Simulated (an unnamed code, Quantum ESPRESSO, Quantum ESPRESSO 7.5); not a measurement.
# honeycomb SiGe, layer by layer

What does each added layer of honeycomb SiGe bring in screening, and what does it do to the gap?

Method: plane-wave DFT, PBE, GBRV ultrasoft pseudopotentials (geometry by the unnamed code with PAW datasets; geometry under PBE and PBE-D3(BJ)), in Quantum ESPRESSO 7.5.

### 1. Starting point

The cell holds 2 atoms: 1 Ge and 1 Si. Its edges and angles: a = 3.950 Å, b = 3.950 Å, c = 17.580 Å, α = 90.0°, β = 90.0°, γ = 120.0°. It derives from SiGe. Vacuum lies along c.

This sheet is a model structure: its symmetry is held, and its stability is not tested here.

### 2. Geometry from the unnamed code, 1 layer

The geometry comes first, from a plane-wave PAW code, so that the later runs on this slab share one structure.

The input, input.yaml:

```yaml
crystal:
  lattice:
    - [3.95, 0.0, 0.0]
    - [-1.975, 3.4208003449, 0.0]
    - [0.0, 0.0, 17.58]
  atoms:
    - { symbol: Ge, position: [0.6666666667, 0.3333333333, 0.4835039818] }
    - { symbol: Si, position: [0.3333333333, 0.6666666667, 0.5164960182] }
kpoints:
  mp_grid: { grid: [6, 6, 1] }
hamiltonian:
  xc: pbe
scf:
  occupations: { method: fermi_dirac, width: 0.05 }
  convergence: { dr2_threshold: 1.0e-08 }
efield:
  axis: 3
  dipole_correction: true
  ramp_position: 0.97
  ramp_width: 0.04
relax:
  f_tol: 0.01
  cell: { fix: [c, alpha, beta] }
output:
  write_potential: true
  write_density: true
  volumetric_format: npy
```

Command:

```console
$ dft run input.yaml --threads 2 --pin off --max-ram 4096MiB --backend cpu --events-out ev --progress --plain --runs-dir out
```

Numbers of over 12 decimals in the logs are rounded to 6 here.

The log of the run:

```text
Warning: relax.cell: scf.convergence.dr2_threshold = 1e-8 eV is looser than the 2e-10 eV advised for a relaxation that steers and ends on the stress (1e-10 eV for each atom of the cell: 2). What an SCF threshold leaves in a stress goes as its square root, and in the free energy as the threshold itself, and one threshold admits the most on a small cell: [figures from the program's tests cut] Set scf.convergence.dr2_threshold to 2e-10 eV or tighter. The threshold is an SCF's pass mark: one that does not reach it within its budget of iterations ends unconverged, or closes short of it on a stop that the run arms, and scf.convergence.dr2_threshold's page says what that costs each kind of run
Engine: dft, aarch64-unknown-linux-gnu
Pseudopotentials: kind: paw
Pseudopotential: Ge, paw, valence charge 14, recommended cutoff 420 eV (normal), Ge.paw
Pseudopotential: Si, paw, valence charge 4, recommended cutoff 420 eV (normal), Si.paw
Functional definition: PBE
  parameter kappa = 0.804
  parameter beta = 0.066725
  exchange = pbe_x(kappa = kappa, mu = beta*pi^2/3)
  correlation = pbe_c(beta = beta)
Crystal: 2 atoms, lattice volume = 237.544 Å³
Basis set: ecut = 420 eV, 4715 PW (Γ), exchange–correlation on 54×54×240 points (8 copies of the dense FFT grid, shifted against one another)
Bands: 13, of which v1, the nominal top of the filled ones, is band 9 counted from 1 (8 counted from 0)
Symmetry: 6 space group operations
Space group: P3m1 (ITA 156), of the structure as read, at distance tolerance 6.2e-5 Å
k-points: 7 of 36 (time reversal used)
Non-local potential: Ge, projectors of the file, l = 0: 2, l = 1: 2, l = 2: 3, l = 3: 1
Non-local potential: Si, projectors of the file, l = 0: 2, l = 1: 2, l = 2: 2
PAW form: soft (Blöchl's): semilocal exchange-correlation on the pseudo side does not see the compensation charge
PAW one-centre angular grid: Ge, 590 points (default); XC on 64 Gauss nodes
PAW one-centre angular grid: Si, 110 points (default); XC on 64 Gauss nodes
Initial density: superposition of atomic densities (neutral atoms: chi_scale 0, normalization atom), corrected by the library's trained network
Initial wavefunctions: pseudopotential atomic-orbital guess
Functional: x = pbe(κ = 0.804, μ = 0.219515), c = pbe(β = 0.066725)
SCF iter   1: F=—  HF=-4929.589822 eV  |F-HF|=—  |Δ(HF+E_count)|=         —  Δρ=7.54e-4  dr2=2.50e-3  ethr=1.77e-3  p=-0.016 e·Å  D=-1.26e-2 V/Å  ΔV_dip=0.22 eV  dr2_dipole=2.17e-4  V_vac-E_F(+/−)=4.68/4.46 eV  ⟨swp⟩=6.9  Hψ=605  notcnv=0
efield: sawtooth ramp at fractional position 0.9700 (set: `efield.ramp_position`, or a place that a band, a saddle search or an elastic batch's reference lends), width 0.0400; the density the first Hamiltonian is built on has a dipole p = -0.016 e·Å; the dipole correction subtracts the counter field D = -1.26e-2 V/Å, which shifts the + side's vacuum level by +0.22 eV against the − side's; the planar-averaged density in the ramp window peaks in size at 1.1e-5 e/Å³
preconditioner: auto → LDOS  [metal: Δε(μ)=0.004 eV  Ē_g=8.436 eV  σ=0.050 eV  W_gap=0.02  n_scr=8 (ndim 8)  ℏωp=6.8 eV  f_vac=0.725  D(μ)=1.11/eV (n_scr^D=4)  β→1.0]
SCF iter   2: F=—  HF=-4929.591325 eV  |F-HF|=—  |Δ(HF+E_count)|=   1.50e-3  Δρ=4.26e-4  dr2=2.76e-4  ethr=1.39e-5  p=-0.009 e·Å  D=-6.69e-3 V/Å  ΔV_dip=0.12 eV  dr2_dipole=1.59e-6  V_vac-E_F(+/−)=4.59/4.47 eV  ⟨swp⟩=2.1  Hψ=236  notcnv=0
SCF iter   3: F=—  HF=-4929.591373 eV  |F-HF|=—  |Δ(HF+E_count)|=   4.86e-5  Δρ=2.14e-4  dr2=9.84e-5  ethr=1.53e-6  p=-0.009 e·Å  D=-6.59e-3 V/Å  ΔV_dip=0.12 eV  dr2_dipole=6.49e-6  V_vac-E_F(+/−)=4.59/4.48 eV  ⟨swp⟩=2.0  Hψ=171  notcnv=0
SCF iter   4: F=—  HF=-4929.591293 eV  |F-HF|=—  |Δ(HF+E_count)|=   7.97e-5  Δρ=8.29e-5  dr2=1.91e-5  ethr=5.47e-7  p=-0.008 e·Å  D=-6.35e-3 V/Å  ΔV_dip=0.11 eV  dr2_dipole=1.86e-6  V_vac-E_F(+/−)=4.59/4.48 eV  ⟨swp⟩=2.0  Hψ=149  notcnv=0
SCF iter   5: F=—  HF=-4929.591291 eV  |F-HF|=—  |Δ(HF+E_count)|=   2.63e-6  Δρ=2.68e-5  dr2=1.17e-6  ethr=1.06e-7  p=-0.008 e·Å  D=-6.10e-3 V/Å  ΔV_dip=0.11 eV  dr2_dipole=3.45e-8  V_vac-E_F(+/−)=4.59/4.48 eV  ⟨swp⟩=2.0  Hψ=155  notcnv=0
SCF iter   6: F=—  HF=-4929.591296 eV  |F-HF|=—  |Δ(HF+E_count)|=   5.25e-6  Δρ=5.08e-6  dr2=9.26e-8  ethr=6.50e-9  p=-0.008 e·Å  D=-6.03e-3 V/Å  ΔV_dip=0.11 eV  dr2_dipole=5.12e-9  V_vac-E_F(+/−)=4.59/4.48 eV  ⟨swp⟩=2.0  Hψ=155  notcnv=0
SCF iter   7: F=-4929.591296 eV  HF=-4929.591296 eV  |F-HF|=4.60e-9  |Δ(HF+E_count)|=   7.59e-8  Δρ=1.25e-6  dr2=4.43e-9  ethr=5.56e-11  p=-0.008 e·Å  D=-6.00e-3 V/Å  ΔV_dip=0.11 eV  dr2_dipole=6.21e-11  V_vac-E_F(+/−)=4.59/4.48 eV  ⟨swp⟩=7.1  Hψ=585  notcnv=0
SCF 1 converged in 7 iterations: F = -4929.591296 eV  dr2 = 4.43e-9
  greatest PAW one-centre occupation: 0.998 electrons in one spin orbital (limit 2), on the Ge atom at site 0 (counted from 0), in its partial waves of l = 2
relax step   1: F+E_penalty+E_count = -4929.59129614 eV  Δ(F+E_penalty+E_count) = +0.000e0 eV  max|allowed force component| = 1.294e-2 eV/Å  Δτ_max = 0.0000 Å  P = -0.067 GPa  Ω = 237.544 Å³  fix = [c, alpha, beta]  reactions: c -0.005 GPa  (7 SCF iters, accepted)
Crystal: 2 atoms, lattice volume = 236.908 Å³
Basis set: ecut = 420 eV, 4679 PW (Γ), exchange–correlation on 54×54×240 points (8 copies of the dense FFT grid, shifted against one another)
Initial density: handed on by an earlier stage of this run
Initial wavefunctions: those handed on with the density
iter 1 solved again at ethr=2.19e-7 eV; its pass at ethr=3.10e-3 eV (dr2=3.95e-5 eV) is discarded
SCF iter   1: F=—  HF=-4929.591568 eV  |F-HF|=—  |Δ(HF+E_count)|=         —  Δρ=8.91e-5  dr2=4.18e-5  ethr=2.19e-7  p=-0.008 e·Å  D=-6.00e-3 V/Å  ΔV_dip=0.11 eV  dr2_dipole=1.63e-7  V_vac-E_F(+/−)=4.59/4.49 eV  ⟨swp⟩=2.1  Hψ=618  notcnv=0
efield: sawtooth ramp at fractional position 0.9700 (set: `efield.ramp_position`, or a place that a band, a saddle search or an elastic batch's reference lends), width 0.0400; the density the first Hamiltonian is built on has a dipole p = -0.008 e·Å; the dipole correction subtracts the counter field D = -6.00e-3 V/Å, which shifts the + side's vacuum level by +0.11 eV against the − side's; the planar-averaged density in the ramp window peaks in size at 9.6e-6 e/Å³
preconditioner: auto → LDOS  [metal: Δε(μ)=0.004 eV  Ē_g=8.456 eV  σ=0.050 eV  W_gap=0.02  n_scr=8 (ndim 8)  ℏωp=6.8 eV  f_vac=0.718  D(μ)=1.11/eV (n_scr^D=4)  β→1.0]
[...]
Crystal: 2 atoms, lattice volume = 236.583 Å³
Basis set: ecut = 420 eV, 4655 PW (Γ), exchange–correlation on 54×54×240 points (8 copies of the dense FFT grid, shifted against one another)
iter 1 solved again at ethr=4.14e-8 eV; its pass at ethr=3.10e-3 eV (dr2=7.45e-6 eV) is discarded
SCF iter   1: F=—  HF=-4929.591614 eV  |F-HF|=—  |Δ(HF+E_count)|=         —  Δρ=5.09e-5  dr2=8.11e-6  ethr=4.14e-8  p=-0.008 e·Å  D=-5.94e-3 V/Å  ΔV_dip=0.10 eV  dr2_dipole=1.06e-8  V_vac-E_F(+/−)=4.59/4.48 eV  ⟨swp⟩=2.7  Hψ=626  notcnv=0
efield: sawtooth ramp at fractional position 0.9700 (set: `efield.ramp_position`, or a place that a band, a saddle search or an elastic batch's reference lends), width 0.0400; the density the first Hamiltonian is built on has a dipole p = -0.008 e·Å; the dipole correction subtracts the counter field D = -5.94e-3 V/Å, which shifts the + side's vacuum level by +0.10 eV against the − side's; the planar-averaged density in the ramp window peaks in size at 9.6e-6 e/Å³
preconditioner: auto → LDOS  [metal: Δε(μ)=0.004 eV  Ē_g=8.463 eV  σ=0.050 eV  W_gap=0.02  n_scr=8 (ndim 8)  ℏωp=6.8 eV  f_vac=0.718  D(μ)=1.11/eV (n_scr^D=4)  β→1.0]
SCF iter   2: F=—  HF=-4929.591618 eV  |F-HF|=—  |Δ(HF+E_count)|=   4.15e-6  Δρ=2.16e-5  dr2=1.41e-6  ethr=4.14e-8  p=-0.008 e·Å  D=-5.92e-3 V/Å  ΔV_dip=0.10 eV  dr2_dipole=1.34e-8  V_vac-E_F(+/−)=4.58/4.48 eV  ⟨swp⟩=3.0  Hψ=155  notcnv=0
SCF iter   3: F=—  HF=-4929.591618 eV  |F-HF|=—  |Δ(HF+E_count)|=   2.24e-7  Δρ=3.32e-6  dr2=4.63e-8  ethr=7.83e-9  p=-0.008 e·Å  D=-5.91e-3 V/Å  ΔV_dip=0.10 eV  dr2_dipole=3.32e-12  V_vac-E_F(+/−)=4.58/4.48 eV  ⟨swp⟩=3.0  Hψ=155  notcnv=0
SCF iter   4: F=-4929.591618 eV  HF=-4929.591618 eV  |F-HF|=5.15e-9  |Δ(HF+E_count)|=   4.56e-8  Δρ=9.36e-7  dr2=4.80e-9  ethr=5.56e-11  p=-0.008 e·Å  D=-5.91e-3 V/Å  ΔV_dip=0.10 eV  dr2_dipole=6.82e-11  V_vac-E_F(+/−)=4.58/4.48 eV  ⟨swp⟩=9.0  Hψ=514  notcnv=0
SCF 3 converged in 4 iterations: F = -4929.591618 eV  dr2 = 4.80e-9
relax step   3: F+E_penalty+E_count = -4929.59161826 eV  Δ(F+E_penalty+E_count) = -6.036e-5 eV  max|allowed force component| = 2.449e-3 eV/Å  Δτ_max = 0.0010 Å  P = -0.001 GPa  Ω = 236.583 Å³  energy of the carried Pulay correction = +2.593e-5 eV  fix = [c, alpha, beta]  reactions: c -0.001 GPa  (4 SCF iters, accepted)
Initial wavefunctions: pseudopotential atomic-orbital guess (no wavefunctions were taken with the density)
iter 1 solved again at ethr=6.18e-7 eV; its pass at ethr=3.10e-3 eV (dr2=1.11e-4 eV) is discarded
SCF iter   1: F=—  HF=-4929.591586 eV  |F-HF|=—  |Δ(HF+E_count)|=         —  Δρ=1.88e-6  dr2=7.49e-9  ethr=6.18e-7  p=-0.008 e·Å  D=-5.91e-3 V/Å  ΔV_dip=0.10 eV  dr2_dipole=2.25e-11  V_vac-E_F(+/−)=4.58/4.48 eV  ⟨swp⟩=3.6  Hψ=885  notcnv=0
efield: sawtooth ramp at fractional position 0.9700 (set: `efield.ramp_position`, or a place that a band, a saddle search or an elastic batch's reference lends), width 0.0400; the density the first Hamiltonian is built on has a dipole p = -0.008 e·Å; the dipole correction subtracts the counter field D = -5.91e-3 V/Å, which shifts the + side's vacuum level by +0.10 eV against the − side's; the planar-averaged density in the ramp window peaks in size at 9.6e-6 e/Å³
eigensolver tolerance schedule: the retry pair's looser diagonalisation over-reported the residual by 14835.89 of it (diagonalisation noise at an unbounded share of the residual, at the tolerance the schedule requests for it); recorded, not acted on — ethr = c·dr2/N_el stays at c = 1.0e-1
preconditioner: auto → LDOS  [metal: Δε(μ)=0.004 eV  Ē_g=8.462 eV  σ=0.050 eV  W_gap=0.02  n_scr=8 (ndim 8)  ℏωp=6.8 eV  f_vac=0.719  D(μ)=1.11/eV (n_scr^D=4)  β→1.0]
SCF iter   2: F=—  HF=-4929.591596 eV  |F-HF|=—  |Δ(HF+E_count)|=   9.44e-6  Δρ=1.50e-6  dr2=6.64e-9  ethr=4.16e-11  p=-0.008 e·Å  D=-5.91e-3 V/Å  ΔV_dip=0.10 eV  dr2_dipole=8.72e-15  V_vac-E_F(+/−)=4.58/4.48 eV  ⟨swp⟩=13.6  Hψ=761  notcnv=0
SCF iter   3: F=-4929.591596 eV  HF=-4929.591596 eV  |F-HF|=8.33e-10  |Δ(HF+E_count)|=  6.48e-10  Δρ=4.17e-7  dr2=3.91e-10  ethr=3.69e-11  p=-0.008 e·Å  D=-5.91e-3 V/Å  ΔV_dip=0.10 eV  dr2_dipole=1.19e-12  V_vac-E_F(+/−)=4.58/4.48 eV  ⟨swp⟩=6.1  Hψ=555  notcnv=0
SCF 4 converged in 3 iterations: F = -4929.591596 eV  dr2 = 3.91e-10
relax step   4: F+E_penalty+E_count = -4929.59159585 eV  Δ(F+E_penalty+E_count) = +2.241e-5 eV  max|allowed force component| = 2.453e-3 eV/Å  Δτ_max = 0.0000 Å  P = -0.001 GPa  Ω = 236.583 Å³  fix = [c, alpha, beta]  reactions: c -0.001 GPa  stress off target by 8.73e-4 GPa on what of the cell is left free  SCF on the basis re-selected at this cell (its energy is not comparable with the rows above)  (3 SCF iters)
basis re-selected at this cell: Δ(F+E_penalty+E_count) = +2.241e-5 eV, ΔP = -0.000 GPa vs the last step (what re-selecting the basis moved, of the pressure what is left beyond the Pulay correction that the steps carried, after the strain that the cell walked since its last selection, with what the two solves' SCF thresholds leave and, on support functions, any second-order correction that the steps lacked; it is no m [...]
SCF converged after 3 iterations
Free energy (F): -4929.591596 eV
Harris-Foulkes:  -4929.591596 eV  (|F-HF|=8.33e-10)
Internal energy: -4929.583897 eV  (E = F + TS)
E sigma→0 (E₀):  -4929.587746 eV
Entropy (-TS):   -0.007699 eV (-3.850 meV/atom)
Fermi energy:    -2.367424 eV
Dipole field:    D = -0.005908 V/Å  (p = -0.007724 e·Å, saw-weighted, corrected)
Work function:   Φ+ = 4.5835 eV   Φ− = 4.4797 eV
Levels:          The Fermi level and band energies are counted from a zero that moves with the ramp; work functions are not
--- Per-component energies (eV) ---
  E_band       = -325.656652
  E_kinetic    = 148.823850
  E_local      = -7631.538531  (includes V_loc(G=0)·N_el)
  E_nonlocal   = 444.022979
  E_hartree    = 3567.936192
  E_xc         = -128.962374
  E_vxc        = -108.786114  (∫ρ·V_xc dr)
  E_paw        = -2531.739067  (= ΣΔE_a)
  E_vpaw       = -314.053297  (= ΣTr[D̂ρ^β])
  E_aug_tail   = 0.000334  (compensation charges beyond the density's cutoff)
  E_efield     = 0.000023  (sawtooth field / dipole correction)
  E_vefield    = 0.001610  (∫n·V_field dr)
  E_ewald      = 1201.872696
  E_smearing   = -0.007699  (= −TS)
  E_closure    = -0.000000  (closes the sum)
  Σ components = -4929.591596   (vs F -4929.591596, Δ=0.00e0)
--- Forces (eV/Å), atoms counted from 1 ---
  atom   1  Ge     0.00000000     0.00000000     0.00245210
  atom   2  Si     0.00000000    -0.00000000    -0.00245340
  max |Σ_I F_I| component: 1.30e-6 eV/Å
--- Stress (GPa, compression-positive) ---
       -0.000873       0.000000      -0.000000
        0.000000      -0.000873      -0.000000
       -0.000000      -0.000000      -0.000929
  P = ⅓ Tr σ = -0.0009 GPa (-0.009 kbar)
--- Band table (eV; the first three rows and the last of 7) ---
  k-point 0: bands = [... 5 lower, -13.6189, -5.6212, -3.2084, -3.2084, -1.2510, 0.0649, 1.1000, 1.1000]
  k-point 1: bands = [... 5 lower, -13.3081, -5.9077, -4.7611, -3.7182, -0.2693, 0.1909, 1.6974, 2.1741]
  k-point 2: bands = [... 5 lower, -12.4222, -8.1413, -4.4229, -4.2291, -0.9995, -0.3154, 2.2263, 3.3399]
  k-point 6: bands = [... 5 lower, -10.8676, -9.9692, -6.4973, -2.3696, -2.3653, 1.8647, 3.6649, 4.1206]
--- Relaxed structure (3 steps of the walk, 3 accepted, 1 SCFs on fresh bases) ---
  F+E_penalty+E_count = -4929.59159585 eV   max|allowed force component| = 2.453e-3 eV/Å   (the final SCF, on the basis selected at the relaxed cell)
  cell:  # Å, volume = 236.5834 Å³
    - [3.942007, 0, 0]
    - [-1.971003, 3.413878, 0]
    - [0, 0, 17.58]
  atoms:
    - { symbol: Ge, position: [0.666667, 0.333333, 0.483507] }
    - { symbol: Si, position: [0.333333, 0.666667, 0.516493] }
```

Elapsed: 4.8 s, on 2 threads of Arm Neoverse V1, shared host; peak memory 0.4 GiB.

Step by step:

```csv
step,energy less that of the first step (eV),largest force component (eV/Å),pressure (GPa),volume (Å³)
1,0.0000,0.0129,-0.07,237.54
2,-0.0003,0.0114,-0.03,236.91
3,-0.0003,0.0024,0.00,236.58
4*,-0.0003,0.0025,0.00,236.58
```

Relaxation steps marked * repeat the geometry before them on a plane-wave basis chosen anew for their cell, so energy and pressure can jump there.

Forces are held to the 6 operations that the run works with; a distortion that breaks them can't arise in this run.

```csv
cell as run,before,after,change
a (Å),3.950,3.942,-0.2 %
b (Å),3.950,3.942,-0.2 %
```

Final coordinates:

```xyz
2
Lattice="3.9420 0.0000 0.0000 -1.9710 3.4139 0.0000 0.0000 0.0000 17.5800" Properties=species:S:1:pos:R:3
Ge    1.9710    1.1380    8.5000
Si    0.0000    2.2759    9.0800
```

Read from the output:

```
free energy                     : -4929.5916 eV
energy at zero smearing         : -4929.5877 eV
smearing term TS                : 0.007699 eV
Fermi energy                    : -2.367 eV
gap by band count               : 0.004329 eV
symmetry operations             : 6
work function of the upper face : 4.584 eV
work function of the lower face : 4.480 eV
dipole along the normal         : -0.007724 e·Å
```

(Part 1 of 7 ends here.)

[Logs are printed without paths, hosts, clocks, repeated set-up lines and the standing remarks that a program may print on its own settings, such as how far it seeks lower states.]

[Hosts, paths, dates, database ids (printed as entryN), source tags and the programs' standing remarks are cut or masked in the printed files.]

[Maps of the electrostatic potential energy from the unnamed code leave out the sawtooth potential of an applied field or a dipole correction, so their vacuum need not be flat; planar profiles and work functions include it.]
